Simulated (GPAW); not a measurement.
# ScI3 monolayer in an electric field, part 2 of 2

How does ScI3 monolayer screen a perpendicular field?

GPAW 26.7.0; GPAW, PAW setups; layer in a repeated cell with vacuum, relaxation of atoms and in-plane cell (the session's first sound run).

So far. Step 8 (Field on): The dipole is now 0.137 e Å, against 0.0019 in the run without a field.

### 9. In a field

run.py

```python
import json
import numpy as np
from ase import Atoms
from gpaw import GPAW, PW
from gpaw.external import ConstantElectricField

slab = Atoms(
    ['I', 'I', 'I', 'Sc', 'Sc', 'I', 'I', 'I'],
    positions=[
        [4.71916, -0.00000, 8.00000],
        [-2.35958, 4.08691, 8.00000],
        [1.31474, 2.27719, 8.00000],
        [-0.00000, 4.24274, 9.68137],
        [3.67432, 2.12137, 9.68137],
        [2.62948, 0.00000, 11.36274],
        [-1.31474, 2.27719, 11.36274],
        [2.35958, 4.08691, 11.36274]],
    cell=[[7.34864, -0.0, 0.0], [-3.67432, 6.36411, 0.0], [0.0, 0.0, 19.3627]],
    pbc=[True, True, False])

slab.calc = GPAW(mode=PW(400), xc='PBE', kpts={'size': (6, 6, 1), 'gamma': True},
                 occupations={'name': 'fermi-dirac', 'width': 0.05}, nbands='160%',
                 convergence={'density': 1e-05}, maxiter=200,
                 poissonsolver={'dipolelayer': 'xy'},
                 external=ConstantElectricField(0.2, [0, 0, 1]),
                 symmetry={'tolerance': 1e-3}, txt='slab.txt')
result = {}
energy = slab.get_potential_energy()
fermi = slab.calc.get_fermi_level()
v = slab.calc.get_electrostatic_potential().mean((0, 1)) - fermi
n = slab.calc.get_pseudo_density().mean((0, 1))
L = slab.cell[2, 2]
z = np.arange(len(v)) * L / len(v)
low, high = slab.positions[:, 2].min(), slab.positions[:, 2].max()
below, above = np.interp([low - 5.8, high + 5.8], z, v)
slopes = [np.interp(x, z, np.gradient(v, z)) for x in (low - 5.8, high + 5.8)]
eps = np.array([[slab.calc.get_eigenvalues(k, s) for k in range(len(slab.calc.get_ibz_k_points()))]
                for s in range(slab.calc.get_number_of_spins())]) - fermi
top, bottom = eps[eps < 0].max(), eps[eps > 0].min()
dipole = slab.get_dipole_moment()[2]
print(f'energy {energy:.4f} eV, Fermi level {fermi:.4f} eV, dipole {dipole:.5f} e A')
print(f'potential 5.8 A off the faces, from the Fermi level: lower {below:.4f} eV, upper {above:.4f} eV')
print(f'slope of the potential there: lower {slopes[0]:.5f}, upper {slopes[1]:.5f} eV/A')
print(f'nearest levels on the mesh: {top:.4f} and {bottom:.4f} eV')
print('magnetic moment', round(slab.get_magnetic_moment(), 3))
result.update(energy=energy, fermi=fermi, dipole=dipole, below=below, above=above, slopes=slopes, edges=[top, bottom],
              z=z.tolist(), v=v.tolist(), n=n.tolist(), positions=slab.positions.tolist(),
              forces=slab.get_forces(apply_constraint=False).tolist(), moments=slab.get_magnetic_moments().tolist())
json.dump(result, open('result.json', 'w'))
```

Run with:

```sh
OMP_NUM_THREADS=1 OPENBLAS_NUM_THREADS=1 python run.py
```

Run time: 5.6 min. Hardware: 1 thread of Arm Neoverse V2, shared host; peak memory 0.74 GiB.

The electrostatic potential energy of an electron (without an applied field's), less the Fermi level, planar mean by z:

```csv
z (Å),"electrostatic potential energy of an electron (without an applied field's), less the Fermi level, planar mean (eV)"
0.0,5.25
0.5,5.77
1.0,5.77
1.5,5.77
2.0,5.77
2.5,5.77
3.0,5.77
3.5,5.77
4.0,5.77
4.5,5.77
5.0,5.77
5.5,5.74
6.0,5.63
6.5,5.14
7.0,3.10
7.5,-4.22
8.0,-13.0
8.5,-5.55
9.0,-0.933
9.5,-3.30
10.0,-2.57
10.5,-1.52
11.0,-8.80
11.5,-12.7
12.0,-2.24
12.5,3.02
13.0,4.34
13.5,4.63
14.0,4.70
14.5,4.71
15.0,4.71
15.5,4.72
16.0,4.72
16.5,4.72
17.0,4.72
17.5,4.72
18.0,4.72
18.5,4.72
19.0,4.77
```

The dipole is now 0.274 e Å, against 0.0019 in the run without a field.

### 10. Field on

run.py, as its differences from that of step 9:

```diff
@@ -24,3 +24,3 @@
                  poissonsolver={'dipolelayer': 'xy'},
-                 external=ConstantElectricField(0.2, [0, 0, 1]),
+                 external=ConstantElectricField(0.3, [0, 0, 1]),
                  symmetry={'tolerance': 1e-3}, txt='slab.txt')
```

The job ended after 5.6 min (1 thread; peak memory 0.74 GiB).

The dipole is now 0.411 e Å, against 0.0019 in the run without a field.

### 11. The series

The members are put on one axis.

This step: induced dipole against applied field (GPAW 26.7.0).

The dipole along the normal by field:

```csv
field (V/Å),dipole along the normal (e·Å)
-0.200,-0.274
-0.100,-0.137
-0.050,-0.0684
0.000,0.00190
0.050,0.0684
0.100,0.137
0.200,0.274
0.300,0.411
```

### 12. A changed run

One more run, with changed settings.

This step: GPAW, PAW setups; slab in vacuum (GPAW 26.7.0).

run.py, as its differences from that of step 10:

```diff
@@ -4,3 +4,2 @@
 from gpaw import GPAW, PW
-from gpaw.external import ConstantElectricField
 
@@ -20,7 +19,6 @@
 
-slab.calc = GPAW(mode=PW(400), xc='PBE', kpts={'size': (6, 6, 1), 'gamma': True},
+slab.calc = GPAW(mode=PW(400), xc='pbe96', kpts={'size': (6, 6, 1), 'gamma': True},
                  occupations={'name': 'fermi-dirac', 'width': 0.05}, nbands='160%',
-                 convergence={'density': 1e-05}, maxiter=200,
+                 convergence={'density': 1e-05}, maxiter=100,
                  poissonsolver={'dipolelayer': 'xy'},
-                 external=ConstantElectricField(0.3, [0, 0, 1]),
                  symmetry={'tolerance': 1e-3}, txt='slab.txt')
```

It took 0.65 s on 1 thread; peak memory 0.1 GiB.

The input was rejected at the start.

The program's message: “NameError: Unknown functional: pbe96.”

The change that led to it: xc = "pbe96".

### 13. What came out

| Quantity | Value |
| --- | --- |
| work function, upper and lower face (Fermi level placed in the gap by the smearing) | 5.249 and 5.254 eV |
| ionisation energy from the upper face (highest filled level on the mesh) | 6.33 eV |
| electron affinity from the upper face (lowest empty Kohn-Sham level on the mesh) | 4.08 eV |
| dipole along the normal | 0.0019 e Å, near the numerical noise |
| induced dipole per field | 1.37 e Å per V/Å |
| out-of-plane polarisability per area, α/(ε0 A) | 5.30 Å |

The field induces 1.37 e Å per V/Å, a polarisable thickness α/(ε0 A) of 5.30 Å beside 3.36 Å between the outermost nuclei. A perfect conductor would give the distance between its two image planes; a dielectric of thickness t gives t(1 - 1/ε). The levels nearest the Fermi level on the mesh lie 2.26 eV apart, so the slab is gapped there: the smearing puts the Fermi level inside the gap, and from either face the ionisation energy is the work function plus 1.1 eV. Both are Kohn-Sham levels on the mesh, and semilocal gaps are too small, so the affinity tends to come out too large and the ionisation energy too small. The induced dipole is linear in the field over this range. The starting lattice was a guess from atomic radii; the relaxation moved it by -4 %. With elements this heavy, spin-orbit coupling can move band edges by tenths of an eV. The small printed dipole stands for a step of -7.4 meV from the lower to the upper face, and the probes find -5.4 meV; values this small are near the numerical noise of both. The layer's cell and atoms come from the relaxation; spin-orbit coupling and temperature are left out.

[Logs are printed without paths, hosts, clocks, repeated set-up lines and the standing remarks that a program may print on its own settings, such as how far it seeks lower states.]

[Hosts, paths, dates, database ids (printed as entryN), source tags and the programs' standing remarks are cut or masked in the printed files.]
